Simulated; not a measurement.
Entries from a set of simulations; values are calculated unless marked as measured. Some values are withheld and marked by numbers in brackets.

## Lattice dynamics of (SrO)3(MgS)1 [001] superlattice, started as rocksalt type

Symmetry: P4/mmm, No. 123, tetragonal system. Conventional cell: a = 3.595 Å, b = 3.595 Å, c = 10.762 Å, α = 90.00°, β = 90.00°, γ = 90.00°. Mg has 4 S at 2.54 Å nearest. O has 5 Sr at 2.54 to 2.59 Å nearest. O has 6 Sr at 2.54 Å nearest. S has 4 Mg at 2.54 Å and 2 Sr at 2.84 Å nearest. Nearest to Sr lie 5 O at 2.54 Å and 1 S at 2.84 Å. Nearest to Sr lie 6 O at 2.54 to 2.59 Å. Farther neighbours and most contacts between anions are not listed.

```xyz
8
Lattice="2.5420 2.5420 0.0000 -2.5420 2.5420 0.0000 0.0000 0.0000 10.7616" Properties=species:S:1:pos:R:3 pbc="T T T"
Mg    0.0000    2.5420    8.0712
O     0.0000    2.5420    0.0984
O     2.5420    2.5420    2.6904
O     0.0000    2.5420    5.2825
S     2.5420    2.5420    8.0712
Sr    0.0000    0.0000    0.1496
Sr    0.0000    2.5420    2.6904
Sr    0.0000    0.0000    5.2312
```

* method: DFT PBEsol, scalar-relativistic, plane waves, PAW
* program: unnamed code
* settings of one run: cutoff 420 eV, 8×8×2 k-mesh, fixed occupations
* cost: 1 run, 2.9 min in all on 8 threads of Intel Xeon Platinum 8559C (Emerald Rapids), shared host (the runs of this entry)
* notes: The structure was built from a prototype and need not be the compound’s stable phase. The program’s warnings: field response mesh resolution. With the field response the log warns that the k mesh is coarse for the force constants too, so the frequencies may not be converged. The starting cell was built on a prototype and not taken from a measurement, so the phase need not exist. With the macroscopic field of the longitudinal modes the top of the zone-centre spectrum lies at 459 cm⁻¹, against 365 cm⁻¹ without it. These are harmonic frequencies at zero temperature: anharmonic shifts, linewidths and thermal expansion are left out.
* space group (within 0.01 Å): P4/mmm
* volume per atom: 17.4 Å³
* gap on the k-mesh: 2.73 eV
* highest optical mode at the zone centre (no LO-TO term): 365 cm⁻¹
* top of the zone-centre spectrum with the field: 459 cm⁻¹
* lowest optical zone-centre mode: [1]
* mean high-frequency dielectric constant: 4.30
* largest Born charge (third of the trace): 2.53 e
* imaginary modes at Γ (the only wavevector solved): yes

Fill in the bracketed values.

[1] lowest optical zone-centre mode ((SrO)3(MgS)1 [001] superlattice, started as rocksalt type): -201 cm⁻¹. A zone-centre mode is imaginary (201.1i cm⁻¹), so this structure is not a minimum of the energy.

[Logs are printed without paths, hosts, clocks, repeated set-up lines and the standing remarks that a program may print on its own settings, such as how far it seeks lower states.]

[Hosts, paths, dates, database ids (printed as entryN), source tags and the programs' standing remarks are cut or masked in the printed files.]
